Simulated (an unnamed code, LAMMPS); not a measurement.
# A ladder of settings on Li+ triflate in propylene carbonate and dimethoxyethane at 370 K (166 atoms), part 2 of 2

One fixed geometry of Li+ triflate in propylene carbonate and dimethoxyethane at 370 K (166 atoms) is solved on a ladder of settings. A setting counts as converged where the r.m.s. difference of forces stays under 1 % of the r.m.s. force.

unnamed code; Kohn-Sham DFT, PBE+D4, PAW (set soft_2), plane waves.

The cell: 42 C, 30 O, 84 H, 2 S, 6 F and 2 Li. The network of contacts between molecules at the start is that of the classical potential that made the cell. The density was typed from a rule of thumb and may lie off the real one at this temperature. Only the Γ point is sampled in the main run, in a cell whose shortest periodic width is 12 Å.

So far. Step 11 (Support functions high): The refusal is over memory: the job needs 18.01 GiB where 15.50 GiB were allowed. Step 12 (Cutoff 600 eV): Forces differ from the reference by 4.8 meV/Å r.m.s., 0.44 % of their size, within a tolerance of 1 %; the energy by -3.4 meV/atom and the pressure by -0.024 GPa.

### Step 14. What the reference run shows

With the settings judged, the reference run is read for its physics.

Neighbours are counted within 1.34 Å (H-C), 1.82 Å (C-C), 1.73 Å (C-O), 1.62 Å (C-F), 2.21 Å (C-S), 2.33 Å (O-Li), 1.88 Å (O-S).

Length of the force by element and coordination:

```csv
element,coordination,atoms,mean length of the force (eV/Å),spread,least,most
C,all,42,2.38,1.03,0.847,5.34
C,3,4,2.64,1.07,1.19,4.10
C,4,38,2.35,1.02,0.847,5.34
F,all,6,0.910,0.380,0.347,1.55
H,all,84,1.17,0.719,0.0892,3.53
Li,all,2,0.681,0.448,0.233,1.13
O,all,30,1.74,0.951,0.365,4.29
O,1,6,1.25,0.401,0.655,1.79
O,2,20,1.85,1.09,0.365,4.29
O,3,4,1.94,0.412,1.47,2.55
S,all,2,3.23,0.545,2.69,3.78
```

Löwdin charges by element and coordination (they lack the spilled electrons, 0.042 e an atom on average):

```csv
element,coordination,atoms,mean charge (e),spread,least,most
C,all,42,-0.0266,0.325,-0.497,0.726
C,3,4,0.716,0.0089,0.702,0.726
C,4,38,-0.105,0.230,-0.497,0.642
F,all,6,-0.227,0.0079,-0.242,-0.218
H,all,84,0.19,0.0205,0.142,0.233
Li,all,2,0.767,0.0094,0.757,0.776
O,all,30,-0.423,0.191,-0.825,-0.230
O,1,6,-0.658,0.17,-0.788,-0.412
O,2,20,-0.365,0.159,-0.825,-0.230
O,3,4,-0.360,0.0143,-0.384,-0.348
S,all,2,2.32,0.0303,2.29,2.35
```

Density of states as counts of states in windows of 1 eV (from the Fermi level), total and the larger projections:

```csv
from (eV),to (eV),total,O p,C p,H s,F p,C s
-14,-13,10.0,1.6,0.9,1.8,0.0,5.3
-13,-12,9.0,1.0,0.8,1.1,1.3,3.3
-12,-11,19.8,3.5,2.0,5.0,0.0,8.4
-11,-10,20.1,3.6,4.0,4.5,0.4,5.4
-10,-9,20.2,3.8,5.3,2.5,2.5,2.8
-9,-8,10.1,0.6,2.2,1.1,4.2,1.0
-8,-7,23.5,7.5,9.2,3.0,0.6,0.6
-7,-6,40.4,11.5,19.0,6.6,0.4,1.0
-6,-5,56.0,17.5,17.6,7.1,8.6,0.6
-5,-4,48.4,10.7,17.4,7.8,10.0,0.4
-4,-3,44.5,10.2,19.7,10.2,2.9,0.3
-3,-2,36.7,17.1,10.8,6.6,0.2,0.2
-2,-1,42.3,30.0,5.4,4.0,0.8,0.4
-1,0,23.3,17.1,2.0,3.8,0.0,0.1
0,1,4.4,3.4,0.3,0.7,0.0,0.0
1,3,0.0,0.0,0.0,0.0,0.0,0.0
3,4,0.4,0.2,0.2,0.0,0.0,0.0
4,5,9.3,2.0,3.0,1.6,0.0,0.8
```

With fixed occupations the program's Fermi level is the highest filled level; weight inside the gap is the broadening of levels at its edges.

Between -26 and -14 eV lie 75 more states.

Not all projections were asked for or kept, so they needn't add up to the total.

The levels nearest the highest filled one (over half full), pooled over k-points and spins:

```csv
level less the highest filled one (eV),occupation
-0.270,2
-0.155,2
-0.084,2
-0.0347,2
-0.0083,2
0,2
4.05,0
4.50,0
4.73,0
4.86,0
5.00,0
5.01,0
```

Electrostatic potential energy in the ac plane at fractional y = 0.234, with atoms of O and H and C and Li within 0.2 Å of it. With pseudopotentials it is smooth inside the atoms' cores, unlike the true potential.

Ten even steps from '0' (-37 eV) to '9' (6 eV), each cell a mean:
```
99999999999999999999999998400122799
99999999999999999996379999744665899
99999999999999999996379999988999999
99999888999999999998899999999999999
99998535788999999999999999999999999
99986000306899999999999999999999999
99987313668999999999999999999999999
88986368999999999999999999999999999
55784259999999999999999999999999987
11588899999999999999999999999999984
34689999999999988899999999999999986
88999999999999874689999999999999998
99999999999999875689999999999999999
99999999999999998899999999999999999
99999999999999999999999999999999999
99999999999999999999999999999999999
99999999999999999999988889999999999
99999999999999999998852258999999999
99999999999999999721220038999999999
99999987899999999600055579999999999
99999841578534799865789999999999999
99999974113000499999999999988899999
99999985003423799999999999975799999
99999997668999999999999999721488999
```
Columns run along a (12.5 Å; values clipped at the 3rd and 97th percentile), rows up along c (12.5 Å). Atoms in or near the plane, at fractional coordinates: O at (0.36, 0.09), O at (0.55, 0.19), H at (0.20, 0.14), H at (0.57, 0.91), C at (0.18, 0.76), H at (0.26, 0.76), C at (0.80, 0.98), H at (0.88, 0.96), Li at (0.02, 0.59).

Valence density in the ac plane at fractional y = 0.234, with atoms of O and H and C and Li within 0.2 Å of it. It is the smooth field of the valence electrons, not physical close to the nuclei.

Ten steps, logarithmic in the rise over the least value, from '0' (0.0 e/Å³) to '9' (6.6 e/Å³), each cell a mean:
```
00000012221000000011210013677776310
00000000000000000124532113455555310
00000000000000000135542111232221100
00012332110000000133321011221100000
00124555442100001222210012332111000
00135777764100000121100011221122110
00124666553100000000000000001133321
01246764211000000000000000000134431
54347764200000000000000000000122222
99534542100100011221000000000001115
77311111011111234432000000000000003
11100000001122356642000000000000000
11100000001112356642000000000000000
01000000012222234321000000000000000
00000000012332111110000000000000000
11110000012221000000011110000000000
22321000000110000011234432000000001
12321000000110001244456653100000000
11110000001111112589876764200000000
00000134322333223689865543100000000
00000256644677522467642221111000000
00000246766899731122210001133210000
00000136776788521000000001355421000
00000135654333210000000013566643200
```
Columns run along a (12.5 Å), rows up along c (12.5 Å). Atoms in or near the plane, at fractional coordinates: O at (0.36, 0.09), O at (0.55, 0.19), H at (0.20, 0.14), H at (0.57, 0.91), C at (0.18, 0.76), H at (0.26, 0.76), C at (0.80, 0.98), H at (0.88, 0.96), Li at (0.02, 0.59).

Mean Löwdin charges: C -0.03, F -0.23, H +0.19, Li +0.77, O -0.42, S +2.32 e (they miss 1.4 % of the electrons, so they add up to more than the cell's charge).

### Step 15. Structure statistics

Bonds and neighbours are counted at the geometry of the runs.

Density 1.08 g/cm³, 11.68 Å³ an atom.

Pair distribution functions g(r), in bins of 0.2 Å:

```csv
r (Å),total,H-H,H-C,H-O,H-F,H-Li,H-S
1.00,2.37,0.00,9.25,0.00,0.00,0.00,0.00
1.20,1.71,0.00,6.10,0.00,0.00,0.00,0.00
1.40,1.57,0.00,0.00,0.00,0.00,0.00,0.00
1.60,0.47,0.91,0.00,0.00,0.00,0.00,0.00
1.80,0.93,3.45,0.00,0.00,0.00,0.00,0.00
2.00,0.99,0.22,0.57,3.67,0.37,0.00,0.00
2.20,1.31,0.68,1.83,1.54,0.62,0.00,0.00
2.40,0.82,1.21,0.37,0.36,1.06,0.00,0.00
2.60,1.05,1.17,1.33,1.19,0.45,0.00,0.00
2.80,0.76,1.00,0.62,1.06,0.60,0.00,0.00
3.00,0.67,1.07,0.49,0.58,0.34,2.09,0.50
3.20,0.75,0.85,0.87,0.87,0.75,1.33,0.00
3.40,0.79,0.79,0.93,0.77,0.80,1.21,0.40
3.60,0.97,1.23,0.93,0.70,1.19,1.73,0.73
3.80,0.99,0.98,1.18,0.83,0.72,2.60,0.62
4.00,0.91,0.80,1.06,0.67,0.86,0.57,1.77
4.20,0.95,0.96,0.94,1.02,1.06,0.52,1.32
4.40,1.10,1.19,1.04,1.14,1.12,0.25,1.67
4.60,1.09,1.10,0.96,1.40,0.87,1.31,0.42
4.80,1.06,1.03,1.04,1.19,0.81,0.39,1.00
5.00,1.02,0.82,1.06,1.19,0.91,0.73,1.82
5.20,0.96,0.94,0.91,0.83,1.64,0.50,1.02
5.40,1.02,1.01,1.03,1.02,0.84,0.81,1.26
5.60,1.11,0.95,1.09,1.09,1.36,1.33,1.60
5.80,1.06,1.00,1.10,0.96,0.78,1.90,1.22
6.00,1.02,1.00,0.93,0.97,0.98,1.41,2.04
```

Bonds by pair of elements; cutoffs follow the first minimum of g(r), held within bounds set by covalent radii, and pairs that aren't listed don't count as bonded:

```csv
pair A-B,cutoff (Å),bonds,mean length (Å),spread (Å),shortest (Å),B about A,A about B
H-C,1.34,84,1.10,0.036,1.02,1,2
C-C,1.82,14,1.52,0.046,1.44,0.667,0.667
C-O,1.73,44,1.39,0.065,1.21,1.05,1.47
C-F,1.62,6,1.37,0.016,1.35,0.143,1
C-S,2.21,2,1.83,0.026,1.80,0.048,1
O-Li,2.33,8,2.00,0.071,1.84,0.267,4
O-S,1.88,6,1.46,0.019,1.44,0.2,3
```

How many atoms have how many bonded neighbours:

```csv
element,mean,1,2,3,4
C,3.90,0,0,4,38
F,1,6,0,0,0
H,1,84,0,0,0
Li,4,0,0,0,2
O,1.93,6,20,4,0
S,4,0,0,0,2
```

Rings of the network by King's shortest-path rule, up to 12 atoms, one path for each pair of neighbours; H, halogens, alkali and alkaline-earth atoms are left out, and the last column divides by all other atoms, bonded or not:

```csv
ring size (atoms),rings,per network atom
5,4,0.054
```

With the cutoffs above, 90 % of C atoms have 4, all F atoms have 1, all H atoms have 1 and all Li atoms have 4 bonded neighbours. All rings counted have 5 atoms.

The surroundings of S158, one of the 2 S atoms, nearest first, numbered as they follow in the input and with coordinates relative to it.

```csv
atom,x,y,z,distance (Å),bonds,Löwdin charge (e),Fx,Fy,Fz (eV/Å)
S158,0.00,0.00,0.00,0.00,4,2.29,1.40,-2.03,-2.86
O160,0.08,0.99,1.04,1.43,2,-0.80,-0.13,1.79,1.34
O157,0.45,-1.33,0.43,1.47,1,-0.78,-0.46,0.43,-0.19
O159,0.52,0.38,-1.35,1.49,1,-0.77,-0.72,-0.02,1.64
C161,-1.82,-0.18,-0.32,1.86,4,0.64,-0.33,-0.80,-0.40
F164,-2.21,0.83,-1.14,2.62,1,-0.22,-0.34,0.16,0.54
F163,-2.07,-1.32,-1.03,2.66,1,-0.23,0.10,0.07,0.32
F162,-2.59,-0.23,0.81,2.72,1,-0.22,0.36,0.34,-0.64
H133,2.52,1.39,0.94,3.03,1,0.22,-0.38,-0.09,-0.88
Li165,-0.08,1.62,2.91,3.33,4,0.76,-0.07,-0.16,0.16
H47,1.19,3.14,0.41,3.39,1,0.18,-0.35,1.47,-0.79
C101,1.77,-1.15,2.74,3.46,3,0.72,1.82,1.02,0.72
```

The column of bonds counts only the pairs H-C within 1.34 Å, C-C within 1.82 Å, C-O within 1.73 Å, C-F within 1.62 Å, C-S within 2.21 Å, O-Li within 2.33 Å, O-S within 1.88 Å; other neighbours, such as metal atoms beside each other in a compound, aren't counted, and periodic images can show an atom twice.

### Step 16. What came out

```
free energy per atom                             : -216.5787 eV/atom
pressure                                         : 1.3 GPa
r.m.s. force component                           : 1.086 eV/Å
gap (highest filled to lowest empty level) : 4.053 eV
wall time of the 8 DFT runs                      : 8.3 min
```

Tightening the reference moves its forces by 0.44 % with a cutoff of 600 eV and 0.036 % with the k-mesh 2×2×2, within the tolerance. Of the other numerical variants, cutoff 250 eV (30 %) lies over 1 %. Among the changes of functional, dispersion, potentials or spin set against this reference, functional LDA (no dispersion) moves the forces most, by 311 meV/Å r.m.s. (29 %).

Filled and empty levels are parted by 4.05 eV (at Γ alone); a semilocal functional tends to put such gaps too low. In a disordered cell it changes from sample to sample and from frame to frame. With the cutoffs above, 90 % of C atoms have 4, all F atoms have 1, all H atoms have 1 and all Li atoms have 4 bonded neighbours.

What to keep in mind: The force components of 1.1 eV/Å r.m.s. hold both thermal displacement and the mismatch between the potential that made the cell and DFT, above all in bond lengths inside molecules. The pressure of a single frame lacks the kinetic term.

Wall times in the study that this comes from, which may hold more runs than are used here (LiH42C21SO15F3, 166 atoms), on shared hosts:

| program | run | level | k-mesh | cutoff | hardware | wall time |
| --- | --- | --- | --- | --- | --- | --- |
| unnamed code | SCF and DOS | PBE+D4 | 1×1×1 | 420 eV | 8 threads of AMD EPYC 7R43 (Zen 3) | 27 s |
| unnamed code | SCF and DOS | PBE+D4 | 2×2×2 | 420 eV | 8 threads of AMD EPYC 7R43 (Zen 3) | 3.2 min |
| unnamed code | SCF and DOS | PBE | 1×1×1 | 420 eV | 8 threads of AMD EPYC 7R43 (Zen 3) | 21 s |
| unnamed code | SCF and DOS (altered settings) | PBE+D4 | 1×1×1 | 250 eV | 8 threads of AMD EPYC 7R43 (Zen 3) | 13 s |
| unnamed code | SCF and DOS | LDA | 1×1×1 | 420 eV | 8 threads of AMD EPYC 7R43 (Zen 3) | 23 s |
| unnamed code | SCF and DOS | PBE+D4 | 1×1×1 | 1050 eV | 8 threads of AMD EPYC 7R43 (Zen 3) | 2.3 min |
| unnamed code | SCF and DOS | r2SCAN+D4 | 1×1×1 | 500 eV | 8 threads of AMD EPYC 7R43 (Zen 3) | 49 s |
| unnamed code | SCF and DOS | PBE+D4 | 1×1×1 | 600 eV | 8 threads of AMD EPYC 7R43 (Zen 3) | 33 s |

[Logs are printed without paths, hosts, clocks, repeated set-up lines and the standing remarks that a program may print on its own settings, such as how far it seeks lower states.]

[Hosts, paths, dates, database ids (printed as entryN), source tags and the programs' standing remarks are cut or masked in the printed files.]
